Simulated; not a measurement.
# CH on Al(110), hollow start, 2x2 cell: work function, bands and core levels, part 2 of 5

Wanted: core-level shifts and unfolded surface bands for CH on Al(110), hollow start, 2x2 cell.

DFT, PBE, plane-wave PAW, default files, scalar-relativistic (the session's first sound run).

So far, work function, upper face (eV): step 2 (the clean face) 3.95.

### 3. Relaxing the atoms

System of this step: Al20HC. The cell holds 22 atoms: 1 H, 1 C and 20 Al. Cell: a = 8.080 Å, b = 5.713 Å, c = 22.963 Å, α = 90.0°, β = 90.0°, γ = 90.0°. It derives from Al. How the cell was made: adsorbate; added: CH; site: hollow; coverage 0.25 monolayer; cell: 2x2; on one face. Regions: ad, 2 atoms (1 H and 1 C); L1, 4 atoms (4 Al); L2, 4 atoms (4 Al); L3, 4 atoms (4 Al); rest, 8 atoms (8 Al). Vacuum lies along c.

The cut or typed positions aren't at rest, and spectra shift with geometry, so the relaxation comes first. 12 atoms are held to stand for the bulk. A dipole correction cancels the field between unlike faces.

Contents of input.yaml:

```yaml
crystal:
  lattice:
    - [8.08, 0.0, 0.0]
    - [0.0, 5.713422792, 0.0]
    - [0.0, 0.0, 22.963422792]
  atoms:
    - { symbol: H, position: [0.250053862, 0.25, 0.673393637] }
    - { symbol: C, position: [0.251739013, 0.25, 0.62549137] }
    - { symbol: Al, position: [0.0, 0.0, 0.575411728] }
    - { symbol: Al, position: [0.5, 0.0, 0.575411728] }
    - { symbol: Al, position: [0.0, 0.5, 0.575411728] }
    - { symbol: Al, position: [0.5, 0.5, 0.575411728] }
    - { symbol: Al, position: [0.25, 0.25, 0.513210387] }
    - { symbol: Al, position: [0.75, 0.25, 0.513210387] }
    - { symbol: Al, position: [0.25, 0.75, 0.513210387] }
    - { symbol: Al, position: [0.75, 0.75, 0.513210387] }
    - { symbol: Al, position: [0.0, 0.0, 0.451009046] }
    - { symbol: Al, position: [0.5, 0.0, 0.451009046] }
    - { symbol: Al, position: [0.0, 0.5, 0.451009046] }
    - { symbol: Al, position: [0.5, 0.5, 0.451009046] }
    - { symbol: Al, position: [0.25, 0.25, 0.388807704] }
    - { symbol: Al, position: [0.75, 0.25, 0.388807704] }
    - { symbol: Al, position: [0.25, 0.75, 0.388807704] }
    - { symbol: Al, position: [0.75, 0.75, 0.388807704] }
    - { symbol: Al, position: [0.0, 0.0, 0.326606363] }
    - { symbol: Al, position: [0.5, 0.0, 0.326606363] }
    - { symbol: Al, position: [0.0, 0.5, 0.326606363] }
    - { symbol: Al, position: [0.5, 0.5, 0.326606363] }
kpoints:
  mp_grid: { grid: [4, 6, 1] }
scf:
  occupations: { method: fermi_dirac, width: 0.05 }
  n_extra_bands: 17
hamiltonian:
  xc: pbe
  pseudopotentials: { kind: paw }
output:
  forces: true
  write_potential: true
  volumetric_format: []
efield:
  axis: 3
  dipole_correction: true
relax:
  f_tol: 0.03
  max_steps: 45
  constraints: [{ sites: [10, 11, 12, 13, 14, 15, 16, 17, 18, 19, 20, 21] }]
```

On the command line:

```
$ dft run input.yaml --threads 4 --pin off --max-ram 12288MiB --backend cpu --events-out ev --progress --plain --runs-dir out
```

Numbers of over 12 decimals in the logs are rounded to 6 here.

What it wrote:

```text
[...]
Crystal: 22 atoms, lattice volume = 1060.094 Å³
Basis set: ecut = 420 eV, 20777 PW (Γ), exchange–correlation on 120×80×320 points (8 copies of the dense FFT grid, shifted against one another)
Bands: 50, of which v1, the nominal top of the filled ones, is band 33 counted from 1 (32 counted from 0)
Symmetry: 2 space group operations
[...]
k-points: 12 of 24 (time reversal used)
[...]
SCF iter   1: F=—  HF=-11008.352283 eV  |F-HF|=—  |Δ(HF+E_count)|=         —  Δρ=1.68e-3  dr2=2.25e-1  ethr=1.77e-3  p=-0.006 e·Å  D=-9.40e-4 V/Å  ΔV_dip=0.02 eV  dr2_dipole=7.66e-2  V_vac-E_F(+/−)=4.10/4.08 eV  ⟨swp⟩=9.0  Hψ=3706  notcnv=0  defer=9
[...]
SCF iter   6: F=-11008.347704 eV  HF=-11008.347704 eV  |F-HF|=1.16e-7  |Δ(HF+E_count)|=   1.12e-6  Δρ=2.76e-6  dr2=1.92e-7  ethr=6.08e-9  p=-0.012 e·Å  D=-2.02e-3 V/Å  ΔV_dip=0.05 eV  dr2_dipole=1.23e-8  V_vac-E_F(+/−)=4.14/4.10 eV  ⟨swp⟩=11.0  Hψ=4948  notcnv=0
SCF 1 converged in 6 iterations: F = -11008.347704 eV  dr2 = 1.92e-7
[...]
relax step   1: F+E_penalty+E_count = -11008.34770426 eV  Δ(F+E_penalty+E_count) = +0.000e0 eV  max|allowed force component| = 2.865e0 eV/Å  Δτ_max = 0.0000 Å  (6 SCF iters, dr2 threshold 2.25e-5 eV, accepted)
[...]
SCF iter   5: F=-11009.113601 eV  HF=-11009.113612 eV  |F-HF|=1.02e-5  |Δ(HF+E_count)|=   8.16e-6  Δρ=2.51e-5  dr2=1.95e-5  ethr=1.54e-7  p=0.040 e·Å  D=6.82e-3 V/Å  ΔV_dip=-0.16 eV  dr2_dipole=2.49e-6  V_vac-E_F(+/−)=3.95/4.10 eV  ⟨swp⟩=12.7  Hψ=5645  notcnv=0
SCF 2 converged in 5 iterations: F = -11009.113601 eV  dr2 = 1.95e-5
[...]
relax step   2: F+E_penalty+E_count = -11009.11360148 eV  Δ(F+E_penalty+E_count) = -7.659e-1 eV  max|allowed force component| = 1.672e0 eV/Å  Δτ_max = 0.1947 Å  (5 SCF iters, dr2 threshold 1.00e-4 eV, accepted)
[...]
SCF iter   5: F=-11009.627568 eV  HF=-11009.627579 eV  |F-HF|=1.10e-5  |Δ(HF+E_count)|=   3.70e-5  Δρ=2.31e-5  dr2=1.81e-5  ethr=1.54e-7  p=0.085 e·Å  D=1.44e-2 V/Å  ΔV_dip=-0.33 eV  dr2_dipole=2.61e-6  V_vac-E_F(+/−)=3.77/4.10 eV  ⟨swp⟩=12.9  Hψ=5693  notcnv=0
SCF 3 converged in 5 iterations: F = -11009.627568 eV  dr2 = 1.81e-5
[...]
relax step   3: F+E_penalty+E_count = -11009.62756770 eV  Δ(F+E_penalty+E_count) = -5.140e-1 eV  max|allowed force component| = 1.079e0 eV/Å  Δτ_max = 0.1948 Å  (5 SCF iters, dr2 threshold 1.00e-4 eV, accepted)
[... from here on, the SCF cycles and remarks between the steps are left out ...]
relax step   4: F+E_penalty+E_count = -11009.89645745 eV  Δ(F+E_penalty+E_count) = -2.689e-1 eV  max|allowed force component| = 6.490e-1 eV/Å  Δτ_max = 0.1948 Å  (5 SCF iters, dr2 threshold 1.00e-4 eV, accepted)
relax step   5: F+E_penalty+E_count = -11010.07049815 eV  Δ(F+E_penalty+E_count) = -1.740e-1 eV  max|allowed force component| = 4.061e-1 eV/Å  Δτ_max = 0.2000 Å  (5 SCF iters, dr2 threshold 1.00e-4 eV, accepted)
relax step   6: F+E_penalty+E_count = -11010.13995511 eV  Δ(F+E_penalty+E_count) = -6.946e-2 eV  max|allowed force component| = 5.747e-1 eV/Å  Δτ_max = 0.1603 Å  (5 SCF iters, dr2 threshold 5.97e-5 eV, accepted)
relax step   7: F+E_penalty+E_count = -11010.26152194 eV  Δ(F+E_penalty+E_count) = -1.216e-1 eV  max|allowed force component| = 6.052e-1 eV/Å  Δτ_max = 0.1913 Å  (5 SCF iters, dr2 threshold 1.00e-4 eV, accepted)
relax step   8: F+E_penalty+E_count = -11010.43650333 eV  Δ(F+E_penalty+E_count) = -1.750e-1 eV  max|allowed force component| = 6.107e-1 eV/Å  Δτ_max = 0.2000 Å  (5 SCF iters, dr2 threshold 1.00e-4 eV, accepted)
relax step   9: F+E_penalty+E_count = -11010.68298495 eV  Δ(F+E_penalty+E_count) = -2.465e-1 eV  max|allowed force component| = 5.355e-1 eV/Å  Δτ_max = 0.1955 Å  (5 SCF iters, dr2 threshold 1.00e-4 eV, accepted)
relax step  10: F+E_penalty+E_count = -11010.85165656 eV  Δ(F+E_penalty+E_count) = -1.687e-1 eV  max|allowed force component| = 3.284e-1 eV/Å  Δτ_max = 0.2000 Å  (5 SCF iters, dr2 threshold 1.00e-4 eV, accepted)
relax step  11: F+E_penalty+E_count = -11010.92589946 eV  Δ(F+E_penalty+E_count) = -7.424e-2 eV  max|allowed force component| = 1.085e-1 eV/Å  Δτ_max = 0.2000 Å  (5 SCF iters, dr2 threshold 4.06e-5 eV, accepted)
relax step  12: F+E_penalty+E_count = -11010.92990787 eV  Δ(F+E_penalty+E_count) = -4.008e-3 eV  max|allowed force component| = 7.988e-2 eV/Å  Δτ_max = 0.0567 Å  (5 SCF iters, dr2 threshold 1.29e-6 eV, accepted)
relax step  13: F+E_penalty+E_count = -11010.93066400 eV  Δ(F+E_penalty+E_count) = -7.561e-4 eV  max|allowed force component| = 3.748e-2 eV/Å  Δτ_max = 0.0337 Å  (6 SCF iters, accepted)
SCF iter   1: F=—  HF=-11010.931173 eV  |F-HF|=—  |Δ(HF+E_count)|=         —  Δρ=5.17e-4  dr2=1.53e-3  ethr=3.47e-5  p=0.026 e·Å  D=4.44e-3 V/Å  ΔV_dip=-0.10 eV  dr2_dipole=1.90e-5  V_vac-E_F(+/−)=3.84/3.94 eV  ⟨swp⟩=2.0  Hψ=1337  notcnv=0  defer=55
[...]
SCF iter   5: F=-11010.931593 eV  HF=-11010.931593 eV  |F-HF|=5.15e-8  |Δ(HF+E_count)|=   2.18e-7  Δρ=1.42e-6  dr2=4.65e-8  ethr=1.54e-10  p=0.029 e·Å  D=4.94e-3 V/Å  ΔV_dip=-0.11 eV  dr2_dipole=2.00e-10  V_vac-E_F(+/−)=3.83/3.94 eV  ⟨swp⟩=12.0  Hψ=4578  notcnv=0
SCF 14 converged in 5 iterations: F = -11010.931593 eV  dr2 = 4.65e-8
relax step  14: F+E_penalty+E_count = -11010.93159315 eV  Δ(F+E_penalty+E_count) = -9.292e-4 eV  max|allowed force component| = 2.048e-2 eV/Å  Δτ_max = 0.0320 Å  (5 SCF iters, accepted)
NSCF: frozen V_eff on 12 k-points
the band table was solved once a step of the walk had ended and its energy, with any forces and stress, was formed, with the checks that follow a solve (4368 applications of the Hamiltonian). They found nothing against the state; the energy, forces and stress were not computed again (output.eigenvalues in the input reference)
[...]
SCF converged after 5 iterations
Free energy (F): -11010.931593 eV
[...]
Internal energy: -11010.859568 eV  (E = F + TS)
E sigma→0 (E₀):  -11010.895581 eV
Entropy (-TS):   -0.072025 eV (-3.274 meV/atom)
Fermi energy:    -0.024231 eV
Dipole field:    D = 0.004936 V/Å  (p = 0.028920 e·Å, saw-weighted, corrected)
Work function:   Φ+ = 3.8270 eV   Φ− = 3.9404 eV
[...]
--- Forces (eV/Å), atoms counted from 1 ---
  atom   1  H      0.00548593     0.00000000    -0.01323617
  atom   2  C     -0.01750169     0.00000000     0.02047833
  atom   3  Al     0.00140652    -0.00280016     0.00241182
  atom   4  Al     0.00389586    -0.01129526    -0.00325336
  atom   5  Al     0.00140652     0.00280016     0.00241182
  atom   6  Al     0.00389586     0.01129526    -0.00325336
  atom   7  Al     0.00611528     0.00000000     0.00386383
  atom   8  Al    -0.00211375     0.00000000    -0.00919912
  atom   9  Al    -0.00471896     0.00000000    -0.00284034
  atom  10  Al    -0.00211536     0.00000000     0.00220721
  atom  11  Al     0.24426265     0.12109183    -0.20061123
  atom  12  Al    -0.12836032     0.12262616     0.01443916
  atom  13  Al     0.24426265    -0.12109183    -0.20061123
  atom  14  Al    -0.12836032    -0.12262616     0.01443916
  atom  15  Al    -0.05031850     0.00000000     0.02004679
  atom  16  Al    -0.00143149     0.00000000    -0.20414796
  atom  17  Al    -0.10625044     0.00000000    -0.18287608
  atom  18  Al     0.01734555     0.00000000    -0.20441605
  atom  19  Al    -0.03845913    -0.13113108     0.22996758
  atom  20  Al    -0.00493895     0.01342583     0.24217583
  atom  21  Al    -0.03845913     0.13113108     0.22996758
  atom  22  Al    -0.00493895    -0.01342583     0.24217583
  max |Σ_I F_I| component: 1.40e-4 eV/Å
--- Band table (eV; the first three rows and the last of 12) ---
  k-point 0: bands = [... 29 lower, -1.0155, -0.9768, -0.7747, -0.4401, 0.0642, 0.3775, 0.4272, 0.6468, ... 13 higher]
  k-point 1: bands = [... 29 lower, -0.7609, -0.6952, -0.5793, -0.4150, -0.0630, 0.1670, 0.2077, 0.4577, ... 13 higher]
  k-point 2: bands = [... 29 lower, -0.5661, -0.4652, -0.4030, -0.1992, -0.0263, 0.5172, 0.7481, 0.8463, ... 13 higher]
  k-point 11: bands = [... 29 lower, -0.6384, -0.3926, -0.2175, -0.1565, 0.0488, 0.5933, 1.0569, 1.1624, ... 13 higher]
--- Relaxed structure (14 steps of the walk, 14 accepted, 0 SCFs on fresh bases) ---
  F+E_penalty+E_count = -11010.93159315 eV   max|allowed force component| = 2.048e-2 eV/Å
  atoms:
    - { symbol: H, position: [0.342850, 0.25, 0.643711] }
    - { symbol: C, position: [0.404896, 0.25, 0.601166] }
    - { symbol: Al, position: [-0.00844547, -0.00217297, 0.571569] }
    - { symbol: Al, position: [0.518682, -0.025051, 0.573105] }
    - { symbol: Al, position: [-0.00844547, 0.502173, 0.571569] }
    - { symbol: Al, position: [0.518682, 0.525051, 0.573105] }
    - { symbol: Al, position: [0.258845, 0.25, 0.527854] }
    - { symbol: Al, position: [0.753912, 0.25, 0.509996] }
    - { symbol: Al, position: [0.249978, 0.750000, 0.511786] }
    - { symbol: Al, position: [0.756148, 0.750000, 0.510425] }
    - { symbol: Al, position: [0.0, 0.0, 0.451009] }
    - { symbol: Al, position: [0.5, 0.0, 0.451009] }
    - { symbol: Al, position: [0.0, 0.5, 0.451009] }
    - { symbol: Al, position: [0.5, 0.5, 0.451009] }
    - { symbol: Al, position: [0.25, 0.25, 0.388807704] }
    - { symbol: Al, position: [0.75, 0.25, 0.388807704] }
    - { symbol: Al, position: [0.25, 0.750000, 0.388807704] }
    - { symbol: Al, position: [0.75, 0.750000, 0.388807704] }
    - { symbol: Al, position: [0.0, 0.0, 0.326606363] }
    - { symbol: Al, position: [0.5, 0.0, 0.326606363] }
    - { symbol: Al, position: [0.0, 0.5, 0.326606363] }
    - { symbol: Al, position: [0.5, 0.5, 0.326606363] }
```

Elapsed: 64 s, on 4 threads of AMD EPYC 9R45, shared host; peak memory 1.7 GiB; 4.1 min of CPU time.

Relaxation path:

```tsv
step	energy less that of the first step (eV)	largest force component (eV/Å)
1	0.0000	2.8655
2	-0.7659	1.6722
3	-1.2799	1.0788
4	-1.5488	0.6490
5	-1.7228	0.4062
6	-1.7923	0.5747
7	-1.9138	0.6052
8	-2.0888	0.6107
9	-2.3353	0.5355
10	-2.5040	0.3284
11	-2.5782	0.1085
12	-2.5822	0.0799
13	-2.5830	0.0375
14	-2.5839	0.0205
```

The run keeps the 2 symmetry operations that it works with, so distortions that break them were not tested.

The atoms that moved most (Å):

```tsv
atom	dx	dy	dz	length
C2	1.238	0.000	-0.559	1.358
H1	0.750	0.000	-0.682	1.013
Al7	0.071	0.000	0.336	0.344
Al4	0.151	-0.143	-0.053	0.215
Al6	0.151	0.143	-0.053	0.215
Al5	-0.068	0.012	-0.088	0.112
Al3	-0.068	-0.012	-0.088	0.112
Al10	0.050	0.000	-0.064	0.081
```

Final coordinates:

```cif
data_structure
_symmetry_space_group_name_H-M 'P 1'
_symmetry_Int_Tables_number 1
_cell_length_a 8.0800
_cell_length_b 5.7134
_cell_length_c 22.9634
_cell_angle_alpha 90.000
_cell_angle_beta 90.000
_cell_angle_gamma 90.000
_cell_volume 1060.09
loop_
_atom_site_label
_atom_site_type_symbol
_atom_site_fract_x
_atom_site_fract_y
_atom_site_fract_z
_atom_site_occupancy
H1 H 0.34285 0.25000 0.64371 1
C2 C 0.40490 0.25000 0.60117 1
Al3 Al 0.99155 0.99783 0.57157 1
Al4 Al 0.51868 0.97495 0.57310 1
Al5 Al 0.99155 0.50217 0.57157 1
Al6 Al 0.51868 0.52505 0.57310 1
Al7 Al 0.25884 0.25000 0.52785 1
Al8 Al 0.75391 0.25000 0.51000 1
Al9 Al 0.24998 0.75000 0.51179 1
Al10 Al 0.75615 0.75000 0.51043 1
Al11 Al 0.00000 0.00000 0.45101 1
Al12 Al 0.50000 0.00000 0.45101 1
Al13 Al 0.00000 0.50000 0.45101 1
Al14 Al 0.50000 0.50000 0.45101 1
Al15 Al 0.25000 0.25000 0.38881 1
Al16 Al 0.75000 0.25000 0.38881 1
Al17 Al 0.25000 0.75000 0.38881 1
Al18 Al 0.75000 0.75000 0.38881 1
Al19 Al 0.00000 0.00000 0.32661 1
Al20 Al 0.50000 0.00000 0.32661 1
Al21 Al 0.00000 0.50000 0.32661 1
Al22 Al 0.50000 0.50000 0.32661 1
```

Numbers from this step:

```
free energy               : -11010.9316 eV
energy at zero smearing   : -11010.8956 eV
smearing term TS          : 0.07203 eV
Fermi energy              : -0.02423 eV
symmetry operations       : 2
work function, upper face : 3.827 eV
work function, lower face : 3.940 eV
```

The relaxation ends 117 meV an atom lower, with a largest force component of 0.020 eV/Å on the free atoms. Between step 2 and this run (22 atoms) the value for the work function, upper face moves from 3.95 eV to 3.83 eV (-3 %).

[end of part 2 of 5]

[Logs are printed without paths, hosts, clocks, repeated set-up lines and the standing remarks that a program may print on its own settings, such as how far it seeks lower states.]

[Hosts, paths, dates, database ids (printed as entryN), source tags and the programs' standing remarks are cut or masked in the printed files.]

[Maps of the electrostatic potential energy from the program leave out the sawtooth potential of an applied field or a dipole correction, so their vacuum need not be flat; work functions include it.]
